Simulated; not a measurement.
# Dielectric response of Li2Se (111) films

How well do thin antifluorite Li2Se (111) films screen a perpendicular field?

Method: plane-wave DFT, PBE, built-in PAW, in the first sound run; inputs show where later runs differ.

**1. The structure**

The cell holds 6 atoms: 4 Li and 2 Se. Its edges and angles: a = 4.243 Å, b = 4.243 Å, c = 23.196 Å, α = 90.0°, β = 90.0°, γ = 120.0°. It derives from Li2Se (antifluorite Li2Se). Vacuum lies along c.

**2. Relaxation, 6 atoms, units 2**

The structure is relaxed first, because levels and dipoles at a surface follow the positions of the outer atoms.

File input.yaml:

```yaml
crystal:
  lattice:
    - [4.24264069, 0.0, 0.0]
    - [-2.12132034, 3.67423461, 0.0]
    - [0.0, 0.0, 23.1961524227]
  atoms:
    - { symbol: Li, position: [0.66666667, 0.33333333, 0.3879953811] }
    - { symbol: Se, position: [0.33333333, 0.66666667, 0.4253302541] }
    - { symbol: Li, position: [0.0, 0.0, 0.462665127] }
    - { symbol: Li, position: [0.33333333, 0.66666667, 0.537334873] }
    - { symbol: Se, position: [0.0, 0.0, 0.5746697459] }
    - { symbol: Li, position: [0.66666667, 0.33333333, 0.6120046189] }
kpoints:
  mp_grid: { grid: [6, 6, 1] }
hamiltonian:
  xc: pbe
scf:
  occupations: { method: fixed }
  convergence: { dr2_threshold: 1.0e-09 }
efield:
  axis: 3
  dipole_correction: true
  ramp_position: 0.97
  ramp_width: 0.06
relax:
  f_tol: 0.003
  max_steps: 100
output:
  eigenvalues: true
  write_potential: true
  write_density: true
  volumetric_format: npy
```

Run with:

```bash
$ dft run input.yaml --threads 4 --pin off --max-ram 12288MiB --backend cpu --events-out ev --progress --plain --runs-dir out
```

Numbers of over 12 decimals in the logs are rounded to 6 here.

The program printed:

```text
Engine: dft, aarch64-unknown-linux-gnu
Pseudopotentials: kind: paw
Pseudopotential: Li, paw, valence charge 3, recommended cutoff 420 eV (normal), Li.paw
Pseudopotential: Se, paw, valence charge 16, recommended cutoff 420 eV (normal), Se.paw
Functional definition: PBE
  parameter kappa = 0.804
  parameter beta = 0.066725
  exchange = pbe_x(kappa = kappa, mu = beta*pi^2/3)
  correlation = pbe_c(beta = beta)
Crystal: 6 atoms, lattice volume = 361.592 Å³
Basis set: ecut = 420 eV, 7043 PW (Γ), exchange–correlation on 60×60×320 points (8 copies of the dense FFT grid, shifted against one another)
Bands: 28, of which v1, the nominal top of the filled ones, is band 22 counted from 1 (21 counted from 0)
Symmetry: 6 space group operations
k-points: 7 of 36 (time reversal used)
Non-local potential: Li, projectors of the file, l = 0: 3, l = 1: 2, l = 2: 1
Non-local potential: Se, projectors of the file, l = 0: 2, l = 1: 2, l = 2: 3, l = 3: 1
PAW form: soft (Blöchl's): semilocal exchange-correlation on the pseudo side does not see the compensation charge
PAW one-centre angular grid: Li, 110 points (default); XC on 64 Gauss nodes
PAW one-centre angular grid: Se, 590 points (default); XC on 64 Gauss nodes
Initial density: superposition of atomic densities (neutral atoms: chi_scale 0, normalization atom), corrected by the library's trained network
Initial wavefunctions: pseudopotential atomic-orbital guess
Functional: x = pbe(κ = 0.804, μ = 0.219515), c = pbe(β = 0.066725)
SCF iter   1: F=—  HF=-11763.893647 eV  |F-HF|=—  |Δ(HF+E_count)|=         —  Δρ=6.73e-4  dr2=1.48e-3  ethr=1.77e-3  p=-0.000 e·Å  D=-9.02e-15 V/Å  ΔV_dip=0.00 eV  dr2_dipole=3.02e-9  V_vac-E_F(+/−)=4.00/4.00 eV  ⟨swp⟩=4.9  Hψ=761  notcnv=0  defer=23
efield: sawtooth ramp at fractional position 0.9700 (set: `efield.ramp_position`, or a place that a band, a saddle search or an elastic batch's reference lends), width 0.0600; the density the first Hamiltonian is built on has a dipole p = -0.000 e·Å; the dipole correction subtracts the counter field D = -9.02e-15 V/Å, which shifts the + side's vacuum level by +0.00 eV against the − side's; the planar-averaged density in the ramp window peaks in size at 4.9e-6 e/Å³
preconditioner: auto → Resta (q_TF=auto, 1.921 Å⁻¹)  ε∞=1.8  [insulator: Δε(μ)=2.736 eV  Ē_g=8.509 eV  n_scr=56 (ndim 8)  ℏωp=7.8 eV  f_vac=0.661  ε∞_Penn≈1.8  vacuum switching on, ρ_ref=5.3e-3 e/Å³]
SCF iter   2: F=—  HF=-11763.895371 eV  |F-HF|=—  |Δ(HF+E_count)|=   1.72e-3  Δρ=3.43e-4  dr2=4.01e-4  ethr=3.37e-6  p=-0.000 e·Å  D=-1.55e-5 V/Å  ΔV_dip=0.00 eV  dr2_dipole=3.76e-9  V_vac-E_F(+/−)=4.01/4.01 eV  ⟨swp⟩=3.4  Hψ=361  notcnv=0  defer=27
density mixer auto → msr1: gapped (density of states about μ 0.01 of a free-electron gas's, 56 screened modes)
SCF iter   3: F=—  HF=-11763.896460 eV  |F-HF|=—  |Δ(HF+E_count)|=   1.09e-3  Δρ=5.00e-5  dr2=2.81e-5  ethr=9.12e-7  p=0.000 e·Å  D=4.22e-5 V/Å  ΔV_dip=-0.00 eV  dr2_dipole=3.34e-8  V_vac-E_F(+/−)=4.01/4.01 eV  ⟨swp⟩=3.7  Hψ=284  notcnv=0  defer=27
SCF iter   4: F=—  HF=-11763.896453 eV  |F-HF|=—  |Δ(HF+E_count)|=   7.20e-6  Δρ=1.91e-5  dr2=2.62e-6  ethr=6.40e-8  p=-0.000 e·Å  D=-1.20e-5 V/Å  ΔV_dip=0.00 eV  dr2_dipole=4.15e-9  V_vac-E_F(+/−)=4.02/4.02 eV  ⟨swp⟩=2.0  Hψ=350  notcnv=0  defer=27
SCF iter   5: F=—  HF=-11763.896383 eV  |F-HF|=—  |Δ(HF+E_count)|=   6.97e-5  Δρ=4.67e-6  dr2=1.32e-7  ethr=5.96e-9  p=0.000 e·Å  D=1.12e-5 V/Å  ΔV_dip=-0.00 eV  dr2_dipole=3.35e-9  V_vac-E_F(+/−)=4.02/4.02 eV  ⟨swp⟩=2.0  Hψ=252  notcnv=0  defer=26
SCF iter   6: F=—  HF=-11763.896383 eV  |F-HF|=—  |Δ(HF+E_count)|=   3.71e-8  Δρ=1.74e-6  dr2=1.60e-8  ethr=3.00e-10  p=-0.000 e·Å  D=-5.35e-6 V/Å  ΔV_dip=0.00 eV  dr2_dipole=5.79e-10  V_vac-E_F(+/−)=4.02/4.02 eV  ⟨swp⟩=2.0  Hψ=340  notcnv=0  defer=26
SCF iter   7: F=—  HF=-11763.896383 eV  |F-HF|=—  |Δ(HF+E_count)|=   1.20e-7  Δρ=5.30e-7  dr2=1.52e-9  ethr=3.64e-11  p=0.000 e·Å  D=3.22e-6 V/Å  ΔV_dip=-0.00 eV  dr2_dipole=2.50e-10  V_vac-E_F(+/−)=4.02/4.02 eV  ⟨swp⟩=2.0  Hψ=236  notcnv=0  defer=26
iter 8 did not close the SCF: its close was put off until two iterations running show no level that it waits for move by more than its bar (scf_convergence_deferred on its scf_iter line)
SCF iter   8: F=-11763.896383 eV  HF=-11763.896383 eV  |F-HF|=7.42e-10  |Δ(HF+E_count)|=   1.26e-8  Δρ=2.16e-7  dr2=9.24e-10  ethr=2.27e-12  p=-0.000 e·Å  D=-3.48e-6 V/Å  ΔV_dip=0.00 eV  dr2_dipole=2.88e-10  V_vac-E_F(+/−)=4.02/4.02 eV  ⟨swp⟩=17.7  Hψ=1468  notcnv=0
iter 9 did not close the SCF: its close was put off until two iterations running show no level that it waits for move by more than its bar (scf_convergence_deferred on its scf_iter line)
SCF iter   9: F=-11763.896383 eV  HF=-11763.896383 eV  |F-HF|=3.31e-10  |Δ(HF+E_count)|=  2.29e-10  Δρ=6.11e-8  dr2=1.95e-11  ethr=2.10e-12  p=0.000 e·Å  D=2.16e-7 V/Å  ΔV_dip=-0.00 eV  dr2_dipole=9.68e-13  V_vac-E_F(+/−)=4.02/4.02 eV  ⟨swp⟩=5.1  Hψ=995  notcnv=0
SCF iter  10: F=-11763.896383 eV  HF=-11763.896383 eV  |F-HF|=1.24e-10  |Δ(HF+E_count)|=  2.26e-10  Δρ=1.86e-8  dr2=1.46e-12  ethr=1.00e-12  p=-0.000 e·Å  D=-3.90e-9 V/Å  ΔV_dip=0.00 eV  dr2_dipole=6.81e-16  V_vac-E_F(+/−)=4.02/4.02 eV  ⟨swp⟩=4.9  Hψ=935  notcnv=0
SCF 1 converged in 10 iterations: F = -11763.896383 eV  dr2 = 1.46e-12
  greatest PAW one-centre occupation: 1.000 electrons in one spin orbital (limit 2), on the Se atom at site 1 (counted from 0), in its partial waves of l = 2
relax step   1: F+E_penalty+E_count = -11763.89638304 eV  Δ(F+E_penalty+E_count) = +0.000e0 eV  max|allowed force component| = 3.968e-1 eV/Å  Δτ_max = 0.0000 Å  (10 SCF iters, accepted)
Initial density: handed on by an earlier stage of this run
Initial wavefunctions: those handed on with the density
iter 1 solved again at ethr=1.13e-4 eV; its pass at ethr=3.10e-3 eV (dr2=4.96e-2 eV) is discarded
SCF iter   1: F=—  HF=-11763.966211 eV  |F-HF|=—  |Δ(HF+E_count)|=         —  Δρ=1.46e-3  dr2=4.68e-2  ethr=1.13e-4  p=-0.000 e·Å  D=-3.90e-9 V/Å  ΔV_dip=0.00 eV  dr2_dipole=8.14e-14  V_vac-E_F(+/−)=4.22/4.22 eV  ⟨swp⟩=1.7  Hψ=736  notcnv=0  defer=21
[...]
SCF iter   7: F=-11763.977039 eV  HF=-11763.977039 eV  |F-HF|=2.75e-9  |Δ(HF+E_count)|=   3.99e-8  Δρ=5.03e-7  dr2=8.44e-10  ethr=2.27e-12  p=-0.000 e·Å  D=-1.90e-7 V/Å  ΔV_dip=0.00 eV  dr2_dipole=7.67e-13  V_vac-E_F(+/−)=4.73/4.73 eV  ⟨swp⟩=16.1  Hψ=1297  notcnv=0  κ⁻¹=2.2e-8(r=6)
iter 8 did not close the SCF: its close was put off until two iterations running show no level that it waits for move by more than its bar (scf_convergence_deferred on its scf_iter line)
SCF iter   8: F=-11763.977039 eV  HF=-11763.977039 eV  |F-HF|=1.36e-9  |Δ(HF+E_count)|=   1.70e-9  Δρ=1.80e-7  dr2=1.72e-10  ethr=1.92e-12  p=0.000 e·Å  D=1.50e-7 V/Å  ΔV_dip=-0.00 eV  dr2_dipole=5.59e-13  V_vac-E_F(+/−)=4.73/4.73 eV  ⟨swp⟩=5.9  Hψ=1033  notcnv=0  κ⁻¹=4.0e-9(r=7)
SCF iter   9: F=-11763.977039 eV  HF=-11763.977039 eV  |F-HF|=6.37e-11  |Δ(HF+E_count)|=   1.38e-9  Δρ=2.95e-8  dr2=7.35e-12  ethr=1.00e-12  p=-0.000 e·Å  D=-1.20e-7 V/Å  ΔV_dip=0.00 eV  dr2_dipole=2.66e-13  V_vac-E_F(+/−)=4.73/4.73 eV  ⟨swp⟩=5.6  Hψ=1001  notcnv=0
SCF 3 converged in 9 iterations: F = -11763.977039 eV  dr2 = 7.35e-12
relax step   3: F+E_penalty+E_count = -11763.97703897 eV  Δ(F+E_penalty+E_count) = -6.008e-3 eV  max|allowed force component| = 2.764e-2 eV/Å  Δτ_max = 0.0394 Å  (9 SCF iters, accepted)
[...]
relax step   4: F+E_penalty+E_count = -11763.97737969 eV  Δ(F+E_penalty+E_count) = -3.407e-4 eV  max|allowed force component| = 3.045e-3 eV/Å  Δτ_max = 0.0098 Å  (8 SCF iters, accepted)
SCF iter   1: F=—  HF=-11763.977456 eV  |F-HF|=—  |Δ(HF+E_count)|=         —  Δρ=1.92e-5  dr2=3.89e-6  ethr=2.90e-8  p=0.000 e·Å  D=6.73e-8 V/Å  ΔV_dip=-0.00 eV  dr2_dipole=1.01e-13  V_vac-E_F(+/−)=4.71/4.71 eV  ⟨swp⟩=2.9  Hψ=418  notcnv=0  defer=26
efield: sawtooth ramp at fractional position 0.9700 (set: `efield.ramp_position`, or a place that a band, a saddle search or an elastic batch's reference lends), width 0.0600; the density the first Hamiltonian is built on has a dipole p = 0.000 e·Å; the dipole correction subtracts the counter field D = 6.73e-8 V/Å, which shifts the + side's vacuum level by -0.00 eV against the − side's; the planar-averaged density in the ramp window peaks in size at 8.3e-6 e/Å³
preconditioner: auto → Resta (q_TF=auto, 1.921 Å⁻¹)  ε∞=1.8  [insulator: Δε(μ)=3.229 eV  Ē_g=8.939 eV  n_scr=56 (ndim 8)  ℏωp=7.8 eV  f_vac=0.667  ε∞_Penn≈1.8  vacuum switching on, ρ_ref=5.8e-3 e/Å³]
SCF iter   2: F=—  HF=-11763.977386 eV  |F-HF|=—  |Δ(HF+E_count)|=   6.98e-5  Δρ=8.97e-6  dr2=6.18e-7  ethr=8.85e-9  p=-0.000 e·Å  D=-2.55e-8 V/Å  ΔV_dip=0.00 eV  dr2_dipole=1.58e-14  V_vac-E_F(+/−)=4.71/4.71 eV  ⟨swp⟩=2.0  Hψ=292  notcnv=0  defer=11  κ⁻¹=1.0e0(r=1)
density mixer auto → broyden: gapped, where msr1 would fit the directions that read negative (density of states about μ 0.01 of a free-electron gas's, 56 screened modes)
SCF iter   3: F=—  HF=-11763.977386 eV  |F-HF|=—  |Δ(HF+E_count)|=   6.56e-8  Δρ=5.28e-6  dr2=1.98e-7  ethr=1.41e-9  p=0.000 e·Å  D=1.14e-8 V/Å  ΔV_dip=-0.00 eV  dr2_dipole=1.60e-14  V_vac-E_F(+/−)=4.71/4.71 eV  ⟨swp⟩=2.0  Hψ=215  notcnv=0  defer=11  κ⁻¹=4.3e-2(r=2)
SCF iter   4: F=—  HF=-11763.977387 eV  |F-HF|=—  |Δ(HF+E_count)|=   9.10e-8  Δρ=8.52e-7  dr2=2.06e-9  ethr=4.50e-10  p=-0.000 e·Å  D=-5.46e-8 V/Å  ΔV_dip=0.00 eV  dr2_dipole=7.16e-14  V_vac-E_F(+/−)=4.71/4.71 eV  ⟨swp⟩=2.0  Hψ=222  notcnv=0  defer=11  κ⁻¹=3.6e-4(r=3)
iter 5 did not close the SCF: its close was put off until two iterations running show no level that it waits for move by more than its bar (scf_convergence_deferred on its scf_iter line)
SCF iter   5: F=-11763.977387 eV  HF=-11763.977387 eV  |F-HF|=2.05e-9  |Δ(HF+E_count)|=   4.82e-8  Δρ=2.22e-7  dr2=1.39e-10  ethr=2.27e-12  p=0.000 e·Å  D=8.01e-8 V/Å  ΔV_dip=-0.00 eV  dr2_dipole=1.48e-13  V_vac-E_F(+/−)=4.71/4.71 eV  ⟨swp⟩=11.3  Hψ=1127  notcnv=0  κ⁻¹=1.8e-5(r=4)
iter 6 did not close the SCF: its close was put off until two iterations running show no level that it waits for move by more than its bar (scf_convergence_deferred on its scf_iter line)
SCF iter   6: F=-11763.977387 eV  HF=-11763.977387 eV  |F-HF|=4.15e-10  |Δ(HF+E_count)|=   1.66e-9  Δρ=4.13e-8  dr2=1.50e-11  ethr=1.00e-12  p=-0.000 e·Å  D=-1.02e-7 V/Å  ΔV_dip=0.00 eV  dr2_dipole=2.63e-13  V_vac-E_F(+/−)=4.71/4.71 eV  ⟨swp⟩=5.9  Hψ=903  notcnv=0  κ⁻¹=6.0e-6(r=5)
SCF iter   7: F=-11763.977387 eV  HF=-11763.977387 eV  |F-HF|=5.55e-10  |Δ(HF+E_count)|=  6.55e-11  Δρ=1.79e-8  dr2=1.39e-12  ethr=1.00e-12  p=0.000 e·Å  D=3.44e-8 V/Å  ΔV_dip=-0.00 eV  dr2_dipole=2.07e-14  V_vac-E_F(+/−)=4.71/4.71 eV  ⟨swp⟩=4.0  Hψ=768  notcnv=0
SCF 5 converged in 7 iterations: F = -11763.977387 eV  dr2 = 1.39e-12
relax step   5: F+E_penalty+E_count = -11763.97738664 eV  Δ(F+E_penalty+E_count) = -6.949e-6 eV  max|allowed force component| = 4.429e-4 eV/Å  Δτ_max = 0.0021 Å  (7 SCF iters, accepted)
SCF converged after 7 iterations
Stability not checked: this state was not tested for a lower state beside it, because the mixer in use, unlike msr1, does not test its closes by its own steps (another_mixer; see scf.mixing.algorithm and scf.lower_state_search)
Free energy (F): -11763.977387 eV
Harris-Foulkes:  -11763.977387 eV  (|F-HF|=5.55e-10)
Internal energy: -11763.977387 eV  (E = F + TS)
E sigma→0 (E₀):  -11763.977387 eV
Fermi energy:    -2.306020 eV
Dipole field:    D = -0.000000 V/Å  (p = -0.000000 e·Å, saw-weighted, corrected)
Work function:   Φ+ = 4.7118 eV   Φ− = 4.7118 eV
Levels:          The Fermi level and band energies are counted from a zero that moves with the ramp; work functions are not
--- Per-component energies (eV) ---
  E_band       = -1424.028988
  E_kinetic    = 327.164770
  E_local      = -29059.980628  (includes V_loc(G=0)·N_el)
  E_nonlocal   = -1325.635284
  E_hartree    = 14250.209518
  E_xc         = -253.459046
  E_vxc        = -254.448749  (∫ρ·V_xc dr)
  E_paw        = -3906.077873  (= ΣΔE_a)
  E_vpaw       = 388.452890  (= ΣTr[D̂ρ^β])
  E_aug_tail   = -0.000996  (compensation charges beyond the density's cutoff)
  E_efield     = 0.000000  (sawtooth field / dipole correction)
  E_vefield    = 0.000000  (∫n·V_field dr)
  E_ewald      = 8203.802154
  E_smearing   = -0.000000  (= −TS)
  E_closure    = -0.000000  (closes the sum)
  Σ components = -11763.977387   (vs F -11763.977387, Δ=0.00e0)
--- Forces (eV/Å), atoms counted from 1 ---
  atom   1  Li     0.00000000     0.00000000     0.00037846
  atom   2  Se     0.00000000    -0.00000000    -0.00001087
  atom   3  Li     0.00000000     0.00000000     0.00044280
  atom   4  Li     0.00000000     0.00000000    -0.00044291
  atom   5  Se    -0.00000000     0.00000000     0.00001127
  atom   6  Li    -0.00000000     0.00000000    -0.00037857
  max |Σ_I F_I| component: 1.91e-7 eV/Å
--- Band table (eV; the first three rows and the last of 7) ---
  k-point 0: bands = [... 18 lower, -2.5458, -2.5458, -2.3060, -2.3060, 0.9224, 1.6071, 2.2796, 2.7596, ... 2 higher]
  k-point 1: bands = [... 18 lower, -2.9834, -2.8179, -2.7226, -2.4872, 1.3938, 1.7824, 2.6204, 2.9318, ... 2 higher]
  k-point 2: bands = [... 18 lower, -3.5803, -3.2389, -2.8250, -2.6854, 1.6789, 2.2575, 2.5525, 3.2234, ... 2 higher]
  k-point 6: bands = [... 18 lower, -4.2309, -3.7274, -2.9648, -2.9648, 2.1862, 3.5229, 3.5229, 3.5331, ... 2 higher]
--- Relaxed structure (5 steps of the walk, 5 accepted, 0 SCFs on fresh bases) ---
  F+E_penalty+E_count = -11763.97738664 eV   max|allowed force component| = 4.429e-4 eV/Å
  atoms:
    - { symbol: Li, position: [0.666667, 0.333333, 0.396346] }
    - { symbol: Se, position: [0.333333, 0.666667, 0.423740] }
    - { symbol: Li, position: [3.2628301302180946e-19, 3.26283012321581e-19, 0.464278] }
    - { symbol: Li, position: [0.333333, 0.666667, 0.535722] }
    - { symbol: Se, position: [3.218478593423034e-19, 3.2184785865136476e-19, 0.576260] }
    - { symbol: Li, position: [0.666667, 0.333333, 0.603654] }
```

It took 13 s on 4 threads of Arm Neoverse V1, shared host; peak memory 0.64 GiB.

Step by step:

| step | energy less that of the first step (eV) | largest force component (eV/Å) |
| --- | --- | --- |
| 1 | 0.0000 | 0.3968 |
| 2 | -0.0746 | 0.1555 |
| 3 | -0.0807 | 0.0276 |
| 4 | -0.0810 | 0.0030 |
| 5 | -0.0810 | 0.0004 |

The run keeps the 6 symmetry operations that it works with, so distortions that break them were not tested.

The atoms that moved most (Å):

| atom | dx | dy | dz | length |
| --- | --- | --- | --- | --- |
| Li1 | 0.000 | 0.000 | 0.194 | 0.194 |
| Li6 | 0.000 | 0.000 | -0.194 | 0.194 |
| Li4 | 0.000 | 0.000 | -0.037 | 0.037 |
| Li3 | 0.000 | 0.000 | 0.037 | 0.037 |
| Se2 | 0.000 | 0.000 | -0.037 | 0.037 |
| Se5 | 0.000 | 0.000 | 0.037 | 0.037 |

The relaxed structure:

```xyz
6
Lattice="4.2426 0.0000 0.0000 -2.1213 3.6742 0.0000 0.0000 0.0000 23.1962" Properties=species:S:1:pos:R:3
Li    2.1213    1.2247    9.1937
Se    0.0000    2.4495    9.8291
Li    0.0000    0.0000   10.7695
Li    0.0000    2.4495   12.4267
Se    0.0000    0.0000   13.3670
Li    2.1213    1.2247   14.0025
```

This step gave:

| Property | Result |
| --- | --- |
| gap on the k-mesh | 3.228 eV |
| dipole along the normal | -2.19e-7 e·Å |
| ionisation energy, upper face | 4.712 eV |
| electron affinity, upper face | 1.483 eV |

Running mean over 3.464 Å of the planar mean; the ramp of the sawtooth is left out. Table of electron's electrostatic potential energy less the highest filled level by z:

| z (Å) | electron's electrostatic potential energy less the highest filled level (eV) |
| --- | --- |
| 3.0 | 4.71 |
| 3.5 | 4.71 |
| 4.0 | 4.71 |
| 4.5 | 4.71 |
| 5.0 | 4.71 |
| 5.5 | 4.70 |
| 6.0 | 4.69 |
| 6.5 | 4.63 |
| 7.0 | 4.40 |
| 7.5 | 3.64 |
| 8.0 | 2.57 |
| 8.5 | 1.62 |
| 9.0 | 0.709 |
| 9.5 | 0.161 |
| 10.0 | -0.0585 |
| 10.5 | -0.214 |
| 11.0 | -0.197 |
| 11.5 | -0.0847 |
| 12.0 | -0.147 |
| 12.5 | -0.240 |
| 13.0 | -0.121 |
| 13.5 | 0.0478 |
| 14.0 | 0.447 |
| 14.5 | 1.24 |
| 15.0 | 2.19 |
| 15.5 | 3.22 |
| 16.0 | 4.18 |
| 16.5 | 4.57 |
| 17.0 | 4.67 |
| 17.5 | 4.70 |
| 18.0 | 4.71 |
| 18.5 | 4.71 |
| 19.0 | 4.71 |
| 19.5 | 4.71 |
| 20.0 | 4.71 |

The relaxation took 5 steps and lowered the energy by 0.081 eV; the largest force on the free atoms ends at 4.4e-4 eV/Å.

The gap is 3.23 eV, with the valence edge 4.71 eV and the conduction edge 1.48 eV under the upper vacuum level.

**3. Single point, 6 atoms, units 2, field 0.05 V/Å**

A sawtooth potential applies the field, turning back in the middle of the vacuum. With the dipole correction the typed value is the field outside the slab. The induced dipole is small, so the SCF threshold is tight.

File input.yaml:

```yaml
crystal:
  lattice:
    - [4.2426406861, -2.9e-09, 0.0]
    - [-2.1213203406, 3.6742346148, 0.0]
    - [0.0, 0.0, 23.1961524227]
  atoms:
    - { symbol: Li, position: [0.6666666667, 0.3333333333, 0.3963459065] }
    - { symbol: Se, position: [0.3333333333, 0.6666666667, 0.4237395769] }
    - { symbol: Li, position: [0.0, 0.0, 0.4642777238] }
    - { symbol: Li, position: [0.3333333333, 0.6666666667, 0.5357222751] }
    - { symbol: Se, position: [0.0, 0.0, 0.5762604227] }
    - { symbol: Li, position: [0.6666666667, 0.3333333333, 0.6036540951] }
kpoints:
  mp_grid: { grid: [6, 6, 1] }
hamiltonian:
  xc: pbe
scf:
  occupations: { method: fixed }
  convergence: { dr2_threshold: 1.0e-10 }
efield:
  axis: 3
  dipole_correction: true
  ramp_position: 0.97
  ramp_width: 0.06
  amplitude: 0.05
output:
  write_potential: true
  write_density: true
  volumetric_format: npy
```

The program printed:

```text
[...]
Crystal: 6 atoms, lattice volume = 361.592 Å³
Basis set: ecut = 420 eV, 7043 PW (Γ)
Bands: 28, of which v1, the nominal top of the filled ones, is band 22 counted from 1 (21 counted from 0)
Symmetry: 6 space group operations
k-points: 7 of 36 (time reversal used)
[...]
SCF iter   1: F=—  HF=-11765.203729 eV  |F-HF|=—  |Δ(HF+E_count)|=         —  Δρ=1.63e-2  dr2=3.62e0  ethr=3.10e-3  p=0.032 e·Å  D=1.60e-2 V/Å  ΔV_dip=-0.37 eV  dr2_dipole=1.53e-4  V_vac-E_F(+/−)=9.62/8.93 eV  ⟨swp⟩=5.6  Hψ=805  notcnv=0  defer=26
[...]
SCF iter  12: F=-11763.977942 eV  HF=-11763.977942 eV  |F-HF|=6.55e-11  |Δ(HF+E_count)|=  5.58e-10  Δρ=6.15e-8  dr2=8.19e-12  ethr=1.00e-12  p=0.025 e·Å  D=1.27e-2 V/Å  ΔV_dip=-0.30 eV  dr2_dipole=3.05e-15  V_vac-E_F(+/−)=5.08/4.31 eV  ⟨swp⟩=15.3  Hψ=909  notcnv=0
SCF 1 converged in 12 iterations: F = -11763.977942 eV  dr2 = 8.19e-12
[...]
WARN: The output density's exchange-correlation potential varies sharply where the density is thin. Do not read a vacuum level from v_tot or v_xc, or from such a field of the output density. On a cell that repeats whose density bears no net charge and no dipole along the vacuum's axis use v_es (v_loc + v_h of the components); under efield.dipole_correction with no amplitude use v_es + v_field, which holds any externa [...]
SCF converged after 12 iterations
[...]
Free energy (F): -11763.977942 eV
[...]
Internal energy: -11763.977942 eV  (E = F + TS)
E sigma→0 (E₀):  -11763.977942 eV
Fermi energy:    -2.304922 eV
Dipole field:    D = 0.012742 V/Å  (p = 0.025462 e·Å, saw-weighted, corrected)
Work function:   not extracted (applied field tilts the vacuum); planar V_es + V_field profile in the machine report
[...]
--- Band table (eV; the first three rows and the last of 7) ---
  k-point 0: bands = [... 18 lower, -2.5475, -2.5475, -2.3049, -2.3049, 0.9147, 1.6042, 2.2403, 2.6828, ... 2 higher]
  k-point 1: bands = [... 18 lower, -2.9826, -2.8192, -2.7226, -2.4865, 1.3783, 1.7918, 2.5763, 2.8879, ... 2 higher]
  k-point 2: bands = [... 18 lower, -3.5807, -3.2400, -2.8245, -2.6853, 1.6760, 2.2479, 2.5591, 3.2197, ... 2 higher]
  k-point 6: bands = [... 18 lower, -4.2139, -3.7273, -2.9819, -2.9481, 2.1851, 3.5041, 3.5313, 3.5387, ... 2 higher]
```

Run time: 2.7 s. Hardware: 4 threads; peak memory 0.57 GiB.

In the SCF lines HF is the Harris–Foulkes energy and dr2 the Hartree energy of the density residual, in eV; the loop may stop once dr2 is under the threshold and the program's other checks hold. Hψ counts applications of the Hamiltonian.

Numbers from this step:

```yaml
gap_on_the_k_mesh: 3.220 eV
dipole_along_the_normal: 0.02546 e·Å
```

The dipole is 0.0255 e·Å, and the gap on the mesh 3.220 eV.

[end of part 1 of 5]

[Logs are printed without paths, hosts, clocks, repeated set-up lines and the standing remarks that a program may print on its own settings, such as how far it seeks lower states.]

[Hosts, paths, dates, database ids (printed as entryN), source tags and the programs' standing remarks are cut or masked in the printed files.]

[Maps of the electrostatic potential energy from the program leave out the sawtooth potential of an applied field or a dipole correction, so their vacuum need not be flat; planar profiles and work functions include it.]
